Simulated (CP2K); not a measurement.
# Inner-shell spectrum of triflate, part 2 of 2

Wanted: line positions and strengths at the C K edge of triflate.

CP2K 2026.2; core excitations of triflate by linear-response TDDFT with core-valence separation.

So far. Step 2 (Relaxing the start structure): The optimisation converged. Bond lengths (Å): O1–S2 1.467, S2–O3 1.468, S2–O4 1.467, S2–C5 1.889, C5–F6 1.371, C5–F7 1.383, C5–F8 1.371. Step 4 (GW2X correction, C K edge): Against PBEh(45%) in aug-cc-pVDZ, the leading line moves by +6.30 eV, to 295.73 eV.

### Step 5. Another functional, C K edge

Level of this step: core excitations by linear-response TDDFT with core-valence separation, all-electron GAPW, BHandHLYP (CP2K).

Changed: functional from PBEh(45%) to BHandHLYP.

Contents of run.inp:

```
&GLOBAL
  PROJECT mol
  RUN_TYPE ENERGY
  PRINT_LEVEL LOW
  PREFERRED_DIAG_LIBRARY SCALAPACK
&END GLOBAL
&FORCE_EVAL
  &DFT
    BASIS_SET_FILE_NAME EMSL_BASIS_SETS
    POTENTIAL_FILE_NAME POTENTIAL
    AUTO_BASIS RI_XAS MEDIUM
    CHARGE -1
    &MGRID
      CUTOFF 300
      REL_CUTOFF 50
      NGRIDS 5
    &END MGRID
    &QS
      METHOD GAPW
    &END QS
    &POISSON
      PERIODIC NONE
      PSOLVER WAVELET
    &END POISSON
    &SCF
      SCF_GUESS ATOMIC
      EPS_SCF 1.0E-07
      MAX_SCF 60
    &END SCF
    &XC
      &XC_FUNCTIONAL
        &HYB_GGA_XC_BHANDHLYP
        &END HYB_GGA_XC_BHANDHLYP
      &END XC_FUNCTIONAL
      &HF
        FRACTION 0.5
        &MEMORY
          MAX_MEMORY 3600
        &END MEMORY
      &END HF
    &END XC
    &XAS_TDP
      &DONOR_STATES
        DEFINE_EXCITED BY_INDEX
        ATOM_LIST 5
        STATE_TYPES 1s
        N_SEARCH 12
        LOCALIZE
      &END DONOR_STATES
      TAMM_DANCOFF T
      N_EXCITED 30
      GRID C 150 200
      &KERNEL
        RI_REGION 3
        &XC_FUNCTIONAL
          &HYB_GGA_XC_BHANDHLYP
          &END HYB_GGA_XC_BHANDHLYP
        &END XC_FUNCTIONAL
        &EXACT_EXCHANGE
          FRACTION 0.5
        &END EXACT_EXCHANGE
      &END KERNEL
    &END XAS_TDP
    &LOCALIZE
    &END LOCALIZE
  &END DFT
  &SUBSYS
    &CELL
      ABC 12 12 12
      PERIODIC NONE
    &END CELL
    &TOPOLOGY
      &CENTER_COORDINATES
      &END CENTER_COORDINATES
    &END TOPOLOGY
    &COORD
      O     1.556226   -0.260289    1.184859
      S     1.012104   -0.039175   -0.159935
      O     1.283174    1.287023   -0.727311
      O     1.109226   -1.168474   -1.090886
      C    -0.851889    0.024217    0.140648
      F    -1.188771    1.024255    1.016352
      F    -1.365459   -1.157669    0.642444
      F    -1.554611    0.290112   -1.006171
    &END COORD
    &KIND O
      BASIS_SET aug-cc-pVDZ
      POTENTIAL ALL
    &END KIND
    &KIND S
      BASIS_SET aug-cc-pVDZ
      POTENTIAL ALL
    &END KIND
    &KIND C
      BASIS_SET aug-cc-pVDZ
      POTENTIAL ALL
    &END KIND
    &KIND F
      BASIS_SET aug-cc-pVDZ
      POTENTIAL ALL
    &END KIND
  &END SUBSYS
&END FORCE_EVAL
```

Started as:

```console
$ OMP_NUM_THREADS=2 cp2k.psmp -i run.inp -o run.out
```

Numbers of over 12 decimals in the logs are rounded to 6 here.

Output:

```text
 [... SCF ...]
 Total energy:                                              -961.347867
 [...]
  # Start of calculations for donor state of type 1s for atom   5 of kind C
    The following localized MO(s) have been associated with the donor state(s)
    based on the overlap with the components of a minimal STO basis:
                                             Spin   MO index     overlap(sum)
                                                1          8          0.99995
    The next best overlap for spin 1 is 0.00000 for MO with index    1
    Mulliken population analysis retricted to the associated MO(s) yields:
                                                  Spin  MO index     charge
                                                     1         8      1.001
    Calculations done:
    First singlet XAS excitation energy (eV):                291.396897
  !===========================================================================!
  !     End of TDDFPT driven X-rays absorption spectroscopy calculations      !
  !===========================================================================!
 ENERGY| Total FORCE_EVAL ( QS ) energy [hartree]           -961.347867
```

It took 62 s on 2 threads of Arm Neoverse V1, shared host; peak memory 1.9 GiB; 1.8 min of CPU time.

Against PBEh(45%) in aug-cc-pVDZ, the leading line moves by +1.97 eV, to 291.40 eV; the strength of C5's goes from 0.0850 to 0.0910.

### Step 6. Another basis, C K edge

Changed: basis from aug-cc-pVDZ to aug-pc-1.

Contents of run.inp:

```
&GLOBAL
  PROJECT mol
  RUN_TYPE ENERGY
  PRINT_LEVEL LOW
  PREFERRED_DIAG_LIBRARY SCALAPACK
&END GLOBAL
&FORCE_EVAL
  &DFT
    BASIS_SET_FILE_NAME EMSL_BASIS_SETS
    POTENTIAL_FILE_NAME POTENTIAL
    AUTO_BASIS RI_XAS MEDIUM
    CHARGE -1
    &MGRID
      CUTOFF 300
      REL_CUTOFF 50
      NGRIDS 5
    &END MGRID
    &QS
      METHOD GAPW
    &END QS
    &POISSON
      PERIODIC NONE
      PSOLVER WAVELET
    &END POISSON
    &SCF
      SCF_GUESS ATOMIC
      EPS_SCF 1.0E-07
      MAX_SCF 60
    &END SCF
    &XC
      &XC_FUNCTIONAL
        &HYB_GGA_XC_PBEH
          _BETA 0.45
        &END HYB_GGA_XC_PBEH
      &END XC_FUNCTIONAL
      &HF
        FRACTION 0.45
        &MEMORY
          MAX_MEMORY 3600
        &END MEMORY
      &END HF
    &END XC
    &XAS_TDP
      &DONOR_STATES
        DEFINE_EXCITED BY_INDEX
        ATOM_LIST 5
        STATE_TYPES 1s
        N_SEARCH 12
        LOCALIZE
      &END DONOR_STATES
      TAMM_DANCOFF T
      N_EXCITED 30
      GRID C 150 200
      &KERNEL
        RI_REGION 3
        &XC_FUNCTIONAL
          &HYB_GGA_XC_PBEH
            _BETA 0.45
          &END HYB_GGA_XC_PBEH
        &END XC_FUNCTIONAL
        &EXACT_EXCHANGE
          FRACTION 0.45
        &END EXACT_EXCHANGE
      &END KERNEL
    &END XAS_TDP
    &LOCALIZE
    &END LOCALIZE
  &END DFT
  &SUBSYS
    &CELL
      ABC 12 12 12
      PERIODIC NONE
    &END CELL
    &TOPOLOGY
      &CENTER_COORDINATES
      &END CENTER_COORDINATES
    &END TOPOLOGY
    &COORD
      O     1.556226   -0.260289    1.184859
      S     1.012104   -0.039175   -0.159935
      O     1.283174    1.287023   -0.727311
      O     1.109226   -1.168474   -1.090886
      C    -0.851889    0.024217    0.140648
      F    -1.188771    1.024255    1.016352
      F    -1.365459   -1.157669    0.642444
      F    -1.554611    0.290112   -1.006171
    &END COORD
    &KIND O
      BASIS_SET aug-pc-1
      POTENTIAL ALL
    &END KIND
    &KIND S
      BASIS_SET aug-pc-1
      POTENTIAL ALL
    &END KIND
    &KIND C
      BASIS_SET aug-pc-1
      POTENTIAL ALL
    &END KIND
    &KIND F
      BASIS_SET aug-pc-1
      POTENTIAL ALL
    &END KIND
  &END SUBSYS
&END FORCE_EVAL
```

Output:

```text
 [... SCF ...]
 Total energy:                                              -960.770848
 [...]
  # Start of calculations for donor state of type 1s for atom   5 of kind C
    The following localized MO(s) have been associated with the donor state(s)
    based on the overlap with the components of a minimal STO basis:
                                             Spin   MO index     overlap(sum)
                                                1          8          0.99994
    The next best overlap for spin 1 is 0.00000 for MO with index    1
    Mulliken population analysis retricted to the associated MO(s) yields:
                                                  Spin  MO index     charge
                                                     1         8      1.001
    Calculations done:
    First singlet XAS excitation energy (eV):                289.237145
  !===========================================================================!
  !     End of TDDFPT driven X-rays absorption spectroscopy calculations      !
  !===========================================================================!
 ENERGY| Total FORCE_EVAL ( QS ) energy [hartree]           -960.770848
```

Elapsed: 62 s, on 2 threads; peak memory 1.9 GiB.

Against PBEh(45%) in aug-cc-pVDZ, the leading line moves by -0.19 eV, to 289.24 eV.

```
                    atom  energy (eV)  states  strength, one atom
C5 (bonded to 3 F and S)       289.24       1              0.0881
                               289.37       1              0.0884
                               290.63       1              0.0603
                               290.80       1              0.0134
```

### Step 7. The C K edge level by level

```
           level  exact exchange (%)  C5 (eV)
       PBEh(45%)                  45   289.43
       BHandHLYP                  50   291.40
PBEh(45%) + GW2X                  45   295.73
```

Leading lines.

### Step 8. Summary of results

| Quantity | Value |
| --- | --- |
| C 1s ionisation energy, PBEh(45%) + GW2X | C5 295.38 eV |
| C K edge, leading lines, PBEh(45%) + GW2X | C5 295.73 eV |

In words: At the C K edge the leading line of C5 moves from 289.4 eV (PBEh(45%)) to 291.4 eV (BHandHLYP); with GW2X it lies at 295.7 eV (PBEh(45%)). Lines are vertical, at one geometry, with no vibrational structure. GW2X ionisation energies and lines can be off by 1 to 2 eV either way, and a good line position may hide errors that cancel. These values hold no scalar relativity, about 0.1 eV for C 1s. Rydberg lines, and the discretised continuum above threshold, depend on the basis and the box. The ion (charge -1) is isolated, with no counter-ion or solvent. In an isolated anion many lines lie above the ionisation threshold and are held only by the finite basis.

[Banner, clock and machine lines of the logs are left out without a mark of their own.]

[Logs are printed without paths, hosts, clocks, repeated set-up lines and the standing remarks that a program may print on its own settings, such as how far it seeks lower states.]

[Hosts, paths, dates, database ids (printed as entryN), source tags and the programs' standing remarks are cut or masked in the printed files.]
